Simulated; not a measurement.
**A defect in a wire: SiC wire along [110], 2 atoms a period, H-terminated, C in place of one edge or surface Si**

Aim: how much does this defect scatter, and at which energies?

Program: an electronic-structure code. Level of theory: DFT PBE, plane waves, PAW; relaxation of a wire's period, in the first sound run; inputs show where later runs differ. Results are calculated unless marked as measured.

**1. Starting point**

The cell holds 6 atoms: 4 H, 1 Si and 1 C. Its edges and angles: a = 9.390 Å, b = 9.200 Å, c = 3.097 Å, α = 90.0°, β = 90.0°, γ = 90.0°. Vacuum lies along a and b. The structure's axis is c.

**2. Relaxation of atoms and period**

Band widths follow the bond lengths, so the wire is relaxed first. The atoms and the third cell vector are free; the box across stays fixed as vacuum. A Fermi-Dirac smearing is set since the result may be a metal. The pressure printed is a third of the stress's trace over the whole box, vacuum included; only the stress along the axis is relaxed.

The input, input.yaml:

```yaml
crystal:
  lattice:
    - [9.39, 0.0, 0.0]
    - [0.0, 9.2, 0.0]
    - [0.0, 0.0, 3.0971277016]
  atoms:
    - { symbol: H, position: [0.362087327, 0.630489125, 0.0] }
    - { symbol: Si, position: [0.452471235, 0.500027171, 0.0] }
    - { symbol: C, position: [0.569084653, 0.500027171, 0.5] }
    - { symbol: H, position: [0.637948583, 0.400627587, 0.5] }
    - { symbol: H, position: [0.637948583, 0.599426755, 0.5] }
    - { symbol: H, position: [0.362087327, 0.369565217, 0.0] }
kpoints:
  mp_grid: { grid: [1, 1, 26] }
scf:
  occupations: { method: fermi_dirac, width: 0.05 }
hamiltonian:
  xc: pbe
relax:
  cell: { fix: [a, b, alpha, beta, gamma] }
  max_steps: 60
```

Launch:

```bash
dft run input.yaml --threads 4 --pin off --max-ram 16384MiB --backend cpu --events-out ev --progress --plain --runs-dir out
```

Numbers of over 12 decimals in the logs are rounded to 6 here.

The log of the run:

```text
Engine: dft, aarch64-unknown-linux-gnu
Pseudopotentials: kind: paw
Pseudopotential: H, paw, valence charge 1, recommended cutoff 420 eV (normal), H.paw
Pseudopotential: Si, paw, valence charge 4, recommended cutoff 420 eV (normal), Si.paw
Pseudopotential: C, paw, valence charge 4, recommended cutoff 420 eV (normal), C.paw
Functional definition: PBE
  parameter kappa = 0.804
  parameter beta = 0.066725
  exchange = pbe_x(kappa = kappa, mu = beta*pi^2/3)
  correlation = pbe_c(beta = beta)
Crystal: 6 atoms, lattice volume = 267.555 Å³
Basis set: ecut = 420 eV, 5207 PW (Γ), exchange–correlation on 128×128×48 points (8 copies of the dense FFT grid, shifted against one another)
Bands: 12, of which v1, the nominal top of the filled ones, is band 6 counted from 1 (5 counted from 0)
Symmetry: 4 space group operations
Space group: Pmm2 (ITA 25), of the structure as read, at distance tolerance 6.4e-5 Å
k-points: 14 of 26
Non-local potential: H, projectors of the file, l = 0: 2, l = 1: 1
Non-local potential: Si, projectors of the file, l = 0: 2, l = 1: 2, l = 2: 2
Non-local potential: C, projectors of the file, l = 0: 2, l = 1: 2, l = 2: 1
PAW form: soft (Blöchl's): semilocal exchange-correlation on the pseudo side does not see the compensation charge
PAW one-centre angular grid: H, 110 points (default); XC on 64 Gauss nodes
PAW one-centre angular grid: Si, 110 points (default); XC on 64 Gauss nodes
PAW one-centre angular grid: C, 110 points (default); XC on 64 Gauss nodes
Initial density: superposition of atomic densities (neutral atoms: chi_scale 0, normalization atom), corrected by the library's trained network
Initial wavefunctions: pseudopotential atomic-orbital guess
Functional: x = pbe(κ = 0.804, μ = 0.219515), c = pbe(β = 0.066725)
SCF iter   1: F=—  HF=-950.869714 eV  |F-HF|=—  |Δ(HF+E_count)|=         —  Δρ=1.52e-3  dr2=7.18e-3  ethr=1.77e-3  ⟨swp⟩=6.6  Hψ=1385  notcnv=0
preconditioner: auto → Resta (q_TF=auto, 1.626 Å⁻¹)  ε∞=1.5  [insulator: Δε(μ)=4.459 eV  Ē_g=11.277 eV  σ=0.050 eV  W_gap=1.00  n_scr=20 (ndim 8)  ℏωp=7.9 eV  f_vac=0.683  D(μ)=0.00/eV (n_scr^D=0)  ε∞_Penn≈1.5  vacuum switching on, ρ_ref=9.2e-3 e/Å³]
SCF iter   2: F=—  HF=-950.876430 eV  |F-HF|=—  |Δ(HF+E_count)|=   6.72e-3  Δρ=6.27e-4  dr2=1.48e-3  ethr=5.98e-5  ⟨swp⟩=2.6  Hψ=392  notcnv=0  defer=25
SCF iter   3: F=—  HF=-950.879310 eV  |F-HF|=—  |Δ(HF+E_count)|=   2.88e-3  Δρ=1.88e-4  dr2=1.58e-4  ethr=1.23e-5  ⟨swp⟩=2.6  Hψ=267  notcnv=0  defer=25
SCF iter   4: F=—  HF=-950.879492 eV  |F-HF|=—  |Δ(HF+E_count)|=   1.82e-4  Δρ=5.60e-5  dr2=1.05e-5  ethr=1.32e-6  ⟨swp⟩=2.1  Hψ=269  notcnv=0  defer=25
SCF iter   5: F=—  HF=-950.879540 eV  |F-HF|=—  |Δ(HF+E_count)|=   4.81e-5  Δρ=1.44e-5  dr2=8.88e-7  ethr=8.78e-8  ⟨swp⟩=2.3  Hψ=254  notcnv=0  defer=25
SCF iter   6: F=—  HF=-950.879540 eV  |F-HF|=—  |Δ(HF+E_count)|=   2.32e-7  Δρ=7.24e-6  dr2=1.69e-7  ethr=8.33e-10  ⟨swp⟩=5.7  Hψ=554  notcnv=0
SCF iter   7: F=-950.879539 eV  HF=-950.879539 eV  |F-HF|=6.41e-10  |Δ(HF+E_count)|=   3.34e-8  Δρ=1.69e-6  dr2=8.04e-9  ethr=8.33e-10  ⟨swp⟩=5.0  Hψ=505  notcnv=0
SCF 1 converged in 7 iterations: F = -950.879539 eV  dr2 = 8.04e-9
  greatest PAW one-centre occupation: 0.643 electrons in one spin orbital (limit 2), on the C atom at site 2 (counted from 0), in its partial waves of l = 0
relax step   1: F+E_penalty+E_count = -950.87953949 eV  Δ(F+E_penalty+E_count) = +0.000e0 eV  max|allowed force component| = 1.416e0 eV/Å  Δτ_max = 0.0000 Å  P = -0.026 GPa  Ω = 267.555 Å³  fix = [a, b, alpha, beta, gamma]  reactions: a -0.402, b -0.076 GPa  (7 SCF iters, dr2 threshold 1.00e-7 eV, accepted)
Crystal: 6 atoms, lattice volume = 273.412 Å³
Basis set: ecut = 420 eV, 5379 PW (Γ), exchange–correlation on 128×128×48 points (8 copies of the dense FFT grid, shifted against one another)
Initial density: handed on by an earlier stage of this run
Initial wavefunctions: those handed on with the density
iter 1 solved again at ethr=1.29e-4 eV; its pass at ethr=3.10e-3 eV (dr2=1.55e-2 eV) is discarded
SCF iter   1: F=—  HF=-950.936927 eV  |F-HF|=—  |Δ(HF+E_count)|=         —  Δρ=2.69e-3  dr2=1.70e-2  ethr=1.29e-4  ⟨swp⟩=1.0  Hψ=1344  notcnv=0
preconditioner: auto → Resta (q_TF=auto, 1.620 Å⁻¹)  ε∞=1.5  [insulator: Δε(μ)=5.030 eV  Ē_g=11.313 eV  σ=0.050 eV  W_gap=1.00  n_scr=20 (ndim 8)  ℏωp=7.8 eV  f_vac=0.692  D(μ)=0.00/eV (n_scr^D=0)  ε∞_Penn≈1.5  vacuum switching on, ρ_ref=9.3e-3 e/Å³]
SCF iter   2: F=—  HF=-950.932919 eV  |F-HF|=—  |Δ(HF+E_count)|=   4.01e-3  Δρ=1.15e-3  dr2=2.64e-3  ethr=1.29e-4  ⟨swp⟩=2.2  Hψ=263  notcnv=0
SCF iter   3: F=—  HF=-950.932733 eV  |F-HF|=—  |Δ(HF+E_count)|=   1.87e-4  Δρ=3.45e-4  dr2=2.37e-4  ethr=2.20e-5  ⟨swp⟩=2.2  Hψ=261  notcnv=0
SCF iter   4: F=—  HF=-950.932757 eV  |F-HF|=—  |Δ(HF+E_count)|=   2.39e-5  Δρ=8.33e-5  dr2=2.13e-5  ethr=1.97e-6  ⟨swp⟩=2.0  Hψ=247  notcnv=0
SCF iter   5: F=—  HF=-950.932755 eV  |F-HF|=—  |Δ(HF+E_count)|=   1.34e-6  Δρ=2.56e-5  dr2=1.16e-6  ethr=1.77e-7  ⟨swp⟩=2.6  Hψ=232  notcnv=0
SCF iter   6: F=-950.932756 eV  HF=-950.932756 eV  |F-HF|=2.31e-8  |Δ(HF+E_count)|=   5.74e-7  Δρ=4.53e-6  dr2=4.04e-8  ethr=5.00e-9  ⟨swp⟩=4.9  Hψ=538  notcnv=0
SCF 2 converged in 6 iterations: F = -950.932756 eV  dr2 = 4.04e-8
  greatest PAW one-centre occupation: 0.647 electrons in one spin orbital (limit 2), on the C atom at site 2 (counted from 0), in its partial waves of l = 0
relax step   2: F+E_penalty+E_count = -950.93275598 eV  Δ(F+E_penalty+E_count) = -5.322e-2 eV  max|allowed force component| = 1.635e-1 eV/Å  Δτ_max = 0.0416 Å  P = -0.011 GPa  Ω = 273.412 Å³  energy of the carried Pulay correction = -1.907e-3 eV  fix = [a, b, alpha, beta, gamma]  reactions: a +0.048, b +0.056 GPa  (6 SCF iters, dr2 threshold 6.00e-7 eV, accepted)
Crystal: 6 atoms, lattice volume = 272.907 Å³
Basis set: ecut = 420 eV, 5343 PW (Γ), exchange–correlation on 128×128×48 points (8 copies of the dense FFT grid, shifted against one another)
iter 1 solved again at ethr=1.25e-5 eV; its pass at ethr=3.10e-3 eV (dr2=1.50e-3 eV) is discarded
SCF iter   1: F=—  HF=-950.936044 eV  |F-HF|=—  |Δ(HF+E_count)|=         —  Δρ=7.86e-4  dr2=1.64e-3  ethr=1.25e-5  ⟨swp⟩=1.6  Hψ=1213  notcnv=0
preconditioner: auto → Resta (q_TF=auto, 1.621 Å⁻¹)  ε∞=1.5  [insulator: Δε(μ)=5.094 eV  Ē_g=11.343 eV  σ=0.050 eV  W_gap=1.00  n_scr=20 (ndim 8)  ℏωp=7.8 eV  f_vac=0.685  D(μ)=0.00/eV (n_scr^D=0)  ε∞_Penn≈1.5  vacuum switching on, ρ_ref=9.3e-3 e/Å³]
SCF iter   2: F=—  HF=-950.935609 eV  |F-HF|=—  |Δ(HF+E_count)|=   4.35e-4  Δρ=3.12e-4  dr2=1.50e-4  ethr=1.25e-5  ⟨swp⟩=2.4  Hψ=255  notcnv=0
SCF iter   3: F=—  HF=-950.935626 eV  |F-HF|=—  |Δ(HF+E_count)|=   1.76e-5  Δρ=1.33e-4  dr2=2.33e-5  ethr=1.25e-6  ⟨swp⟩=2.7  Hψ=251  notcnv=0
SCF iter   4: F=—  HF=-950.935627 eV  |F-HF|=—  |Δ(HF+E_count)|=   1.19e-6  Δρ=2.19e-5  dr2=7.52e-7  ethr=1.94e-7  ⟨swp⟩=2.1  Hψ=252  notcnv=0
SCF iter   5: F=-950.935627 eV  HF=-950.935627 eV  |F-HF|=1.17e-8  |Δ(HF+E_count)|=   1.08e-7  Δρ=4.58e-6  dr2=4.22e-8  ethr=5.00e-9  ⟨swp⟩=4.9  Hψ=511  notcnv=0
SCF 3 converged in 5 iterations: F = -950.935627 eV  dr2 = 4.22e-8
relax step   3: F+E_penalty+E_count = -950.93562748 eV  Δ(F+E_penalty+E_count) = -2.871e-3 eV  max|allowed force component| = 4.302e-2 eV/Å  Δτ_max = 0.0105 Å  P = -0.032 GPa  Ω = 272.907 Å³  energy of the carried Pulay correction = -1.744e-3 eV  fix = [a, b, alpha, beta, gamma]  reactions: a -0.028, b +0.001 GPa  (5 SCF iters, dr2 threshold 6.00e-7 eV, accepted)
[...]
relax step   4: F+E_penalty+E_count = -950.93579109 eV  Δ(F+E_penalty+E_count) = -1.636e-4 eV  max|allowed force component| = 1.914e-2 eV/Å  Δτ_max = 0.0013 Å  P = -0.017 GPa  Ω = 272.677 Å³  energy of the carried Pulay correction = -1.670e-3 eV  fix = [a, b, alpha, beta, gamma]  reactions: a -0.027, b +0.007 GPa  (4 SCF iters, dr2 threshold 1.16e-7 eV, accepted)
[...]
relax step   5: F+E_penalty+E_count = -950.93583646 eV  Δ(F+E_penalty+E_count) = -4.537e-5 eV  max|allowed force component| = 2.904e-2 eV/Å  Δτ_max = 0.0011 Å  P = -0.000 GPa  Ω = 272.555 Å³  energy of the carried Pulay correction = -1.631e-3 eV  fix = [a, b, alpha, beta, gamma]  reactions: a -0.010, b +0.004 GPa  (5 SCF iters, dr2 threshold 2.29e-8 eV, accepted)
[...]
relax step   6: F+E_penalty+E_count = -950.93585785 eV  Δ(F+E_penalty+E_count) = -2.139e-5 eV  max|allowed force component| = 1.081e-3 eV/Å  Δτ_max = 0.0007 Å  P = -0.004 GPa  Ω = 272.530 Å³  energy of the carried Pulay correction = -1.623e-3 eV  fix = [a, b, alpha, beta, gamma]  reactions: a -0.017, b +0.007 GPa  (4 SCF iters, dr2 threshold 5.27e-8 eV, accepted)
Initial wavefunctions: pseudopotential atomic-orbital guess (no wavefunctions were taken with the density)
iter 1 solved again at ethr=1.62e-6 eV; its pass at ethr=3.10e-3 eV (dr2=1.95e-4 eV) is discarded
SCF iter   1: F=—  HF=-950.936396 eV  |F-HF|=—  |Δ(HF+E_count)|=         —  Δρ=8.46e-5  dr2=1.04e-6  ethr=1.62e-6  ⟨swp⟩=3.1  Hψ=1821  notcnv=0
eigensolver tolerance schedule: the retry pair's looser diagonalisation over-reported the residual by 186.03 of it (diagonalisation noise at 0.11 of the residual, at the tolerance the schedule requests for it); recorded, not acted on — ethr = c·dr2/N_el stays at c = 1.0e-1
preconditioner: auto → Resta (q_TF=auto, 1.621 Å⁻¹)  ε∞=1.5  [insulator: Δε(μ)=5.080 eV  Ē_g=11.348 eV  σ=0.050 eV  W_gap=1.00  n_scr=20 (ndim 8)  ℏωp=7.8 eV  f_vac=0.685  D(μ)=0.00/eV (n_scr^D=0)  ε∞_Penn≈1.5  vacuum switching on, ρ_ref=9.3e-3 e/Å³]
SCF iter   2: F=—  HF=-950.937374 eV  |F-HF|=—  |Δ(HF+E_count)|=   9.78e-4  Δρ=4.25e-5  dr2=2.49e-7  ethr=8.67e-9  ⟨swp⟩=2.4  Hψ=270  notcnv=0
SCF iter   3: F=—  HF=-950.937857 eV  |F-HF|=—  |Δ(HF+E_count)|=   4.82e-4  Δρ=7.03e-6  dr2=4.96e-8  ethr=2.08e-9  ⟨swp⟩=2.4  Hψ=291  notcnv=0
SCF iter   4: F=—  HF=-950.937874 eV  |F-HF|=—  |Δ(HF+E_count)|=   1.77e-5  Δρ=1.20e-6  dr2=2.44e-9  ethr=4.13e-10  ⟨swp⟩=2.3  Hψ=256  notcnv=0
SCF iter   5: F=—  HF=-950.937875 eV  |F-HF|=—  |Δ(HF+E_count)|=   1.03e-6  Δρ=1.92e-7  dr2=7.90e-11  ethr=2.03e-11  ⟨swp⟩=2.4  Hψ=251  notcnv=0
SCF iter   6: F=-950.937875 eV  HF=-950.937875 eV  |F-HF|=6.15e-10  |Δ(HF+E_count)|=  9.47e-10  Δρ=5.24e-8  dr2=5.67e-12  ethr=1.00e-12  ⟨swp⟩=5.1  Hψ=515  notcnv=0
SCF 7 converged in 6 iterations: F = -950.937875 eV  dr2 = 5.67e-12
relax step   7: F+E_penalty+E_count = -950.93787548 eV  Δ(F+E_penalty+E_count) = -2.018e-3 eV  max|allowed force component| = 2.175e-3 eV/Å  Δτ_max = 0.0000 Å  P = +0.005 GPa  Ω = 272.530 Å³  fix = [a, b, alpha, beta, gamma]  reactions: a -0.012, b +0.007 GPa  stress off target by 2.01e-2 GPa on what of the cell is left free  SCF on the basis re-selected at this cell (its energy is not comparable with the rows above)  (6 SCF iters)
basis re-selected at this cell: Δ(F+E_penalty+E_count) = -2.018e-3 eV, ΔP = +0.009 GPa vs the last step (what re-selecting the basis moved, of the pressure what is left beyond the Pulay correction that the steps carried, after the strain that the cell walked since its last selection, with what the two solves' SCF thresholds leave and, on support functions, any second-order correction that the steps lacked; it is no m [...]
SCF converged after 6 iterations
Free energy (F): -950.937875 eV
Harris-Foulkes:  -950.937875 eV  (|F-HF|=6.15e-10)
Internal energy: -950.937875 eV  (E = F + TS)
E sigma→0 (E₀):  -950.937875 eV
Fermi energy:    -2.425783 eV
--- Per-component energies (eV) ---
  E_band       = -110.667661
  E_kinetic    = 186.899775
  E_local      = -1114.459024  (includes V_loc(G=0)·N_el)
  E_nonlocal   = 59.157533
  E_hartree    = 461.335426
  E_xc         = -139.435766
  E_vxc        = -152.783380  (∫ρ·V_xc dr)
  E_paw        = -614.488838  (= ΣΔE_a)
  E_vpaw       = -12.148235  (= ΣTr[D̂ρ^β])
  E_aug_tail   = -0.005184  (compensation charges beyond the density's cutoff)
  E_ewald      = 210.058201
  E_smearing   = -0.000000  (= −TS)
  E_closure    = -0.000000  (closes the sum)
  Σ components = -950.937875   (vs F -950.937875, Δ=0.00e0)
--- Forces (eV/Å), atoms counted from 1 ---
  atom   1  H      0.00005787    -0.00034839    -0.00000000
  atom   2  Si    -0.00014829     0.00000000     0.00000000
  atom   3  C      0.00217489     0.00000000    -0.00000000
  atom   4  H     -0.00107081     0.00059369     0.00000000
  atom   5  H     -0.00107081    -0.00059369     0.00000000
  atom   6  H      0.00005787     0.00034839    -0.00000000
  max |Σ_I F_I| component: 7.18e-7 eV/Å
--- Stress (GPa, compression-positive) ---
       -0.012190       0.000000      -0.000000
        0.000000       0.006800      -0.000000
       -0.000000      -0.000000       0.020052
  P = ⅓ Tr σ = 0.0049 GPa (0.049 kbar)
--- Relaxed structure (6 steps of the walk, 6 accepted, 1 SCFs on fresh bases) ---
  F+E_penalty+E_count = -950.93787548 eV   max|allowed force component| = 2.175e-3 eV/Å   (the final SCF, on the basis selected at the relaxed cell)
  cell:  # Å, volume = 272.5300 Å³
    - [9.39, 0, 0]
    - [0, 9.2, 0]
    - [0, 0, 3.154720]
  atoms:
    - { symbol: H, position: [0.362525, 0.631398, 0] }
    - { symbol: Si, position: [0.456773, 0.500027171, -7.240124631985481e-19] }
    - { symbol: C, position: [0.566705, 0.500027171, 0.5] }
    - { symbol: H, position: [0.636550, 0.403786, 0.5] }
    - { symbol: H, position: [0.636550, 0.596268, 0.5] }
    - { symbol: H, position: [0.362525, 0.368656, 0] }
```

Elapsed: 8.3 s, on 4 threads of Arm Neoverse V1, shared host; peak memory 0.46 GiB.

Step by step:

| step | energy less that of the first step (eV) | largest force component (eV/Å) | pressure (GPa) | volume (Å³) |
| --- | --- | --- | --- | --- |
| 1 | 0.0000 | 1.4161 | -0.03 | 267.55 |
| 2 | -0.0532 | 0.1635 | -0.01 | 273.41 |
| 3 | -0.0561 | 0.0430 | -0.03 | 272.91 |
| 4 | -0.0563 | 0.0191 | -0.02 | 272.68 |
| 5 | -0.0563 | 0.0290 | 0.00 | 272.55 |
| 6 | -0.0563 | 0.0011 | 0.00 | 272.53 |
| 7* | -0.0583 | 0.0022 | 0.00 | 272.53 |

Relaxation steps marked * repeat the geometry before them on a plane-wave basis chosen anew for their cell, so energy and pressure can jump there.

The run keeps the 4 symmetry operations that it works with, so distortions that break them were not tested.

| cell as run | before | after | change |
| --- | --- | --- | --- |
| c (Å) | 3.097 | 3.155 | +1.9 % |

The atoms that moved most (Å, along periodic axes as changes of fractional coordinates times the final cell, across vacuum about the mean position):

| atom | dx | dy | dz | length |
| --- | --- | --- | --- | --- |
| Si2 | 0.040 | 0.000 | 0.000 | 0.040 |
| H4 | -0.013 | 0.029 | 0.000 | 0.032 |
| H5 | -0.013 | -0.029 | 0.000 | 0.032 |
| C3 | -0.022 | 0.000 | 0.000 | 0.022 |
| H1 | 0.004 | 0.008 | 0.000 | 0.009 |
| H6 | 0.004 | -0.008 | 0.000 | 0.009 |

The relaxed structure:

```cif
data_structure
_symmetry_space_group_name_H-M 'P 1'
_symmetry_Int_Tables_number 1
_cell_length_a 9.3900
_cell_length_b 9.2000
_cell_length_c 3.1547
_cell_angle_alpha 90.000
_cell_angle_beta 90.000
_cell_angle_gamma 90.000
_cell_volume 272.53
loop_
_atom_site_label
_atom_site_type_symbol
_atom_site_fract_x
_atom_site_fract_y
_atom_site_fract_z
_atom_site_occupancy
H1 H 0.36252 0.63140 0.00000 1
Si2 Si 0.45677 0.50003 0.00000 1
C3 C 0.56671 0.50003 0.50000 1
H4 H 0.63655 0.40379 0.50000 1
H5 H 0.63655 0.59627 0.50000 1
H6 H 0.36252 0.36866 0.00000 1
```

Numbers from this step:

| Quantity | Value |
| --- | --- |
| cell length along the wire | 3.155 Å |

The cell's length comes to 3.155 Å with spin left out.

(Part 1 of 4 ends here.)

[Logs are printed without paths, hosts, clocks, repeated set-up lines and the standing remarks that a program may print on its own settings, such as how far it seeks lower states.]

[Hosts, paths, dates, database ids (printed as entryN), source tags and the programs' standing remarks are cut or masked in the printed files.]
